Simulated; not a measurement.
# Calculated records

## How Cr(100) screens a field

The cell holds 5 atoms: 5 Cr. Cell: a = 2.880 Å, b = 2.880 Å, c = 23.760 Å, α = 90.0°, β = 90.0°, γ = 90.0°. Vacuum lies along c.

```
method                                       : plane-wave DFT, PBE, built-in PAW (and 2 further levels or steps)
program                                      : unnamed code
settings of one run                          : cutoff 420 eV, 18×18×1 k-mesh, Fermi-Dirac occupations, smearing width 0.1 eV, collinear spin, metal Cr, face 100, 5 layers, starting moments 2 -2 2 -2 2 μB
cost                                         : 10 runs, 12 min in all on 4 threads of Arm Neoverse V1, shared host (the runs of this entry)
notes                                        : The run is spin-polarised, with a total moment of 4.05 μB a cell (absolute 10.78). The program’s warnings: xc potential rough in thin density. The atoms are held at bulk positions with the tabulated experimental lattice constant.
work function                                : 3.71 eV
image plane, upper face                      : 1.88 Å
induced electrons on the upper face over ε₀E : -1.01
equivalent conductor thickness p/(ε₀AE)      : 9.60 Å
```

The induced charge has its centre 1.88 Å outside the outermost atoms; this is the plane from which a capacitor's gap or an image potential counts. The equivalent conductor thickness exceeds the distance between the outer atoms by 3.84 Å, about the sum of the two image-plane distances.

[Logs are printed without paths, hosts, clocks, repeated set-up lines and the standing remarks that a program may print on its own settings, such as how far it seeks lower states.]

[Hosts, paths, dates, database ids (printed as entryN), source tags and the programs' standing remarks are cut or masked in the printed files.]

[Maps of the electrostatic potential energy from the program leave out the sawtooth potential of an applied field or a dipole correction, so their vacuum need not be flat; planar profiles and work functions include it.]
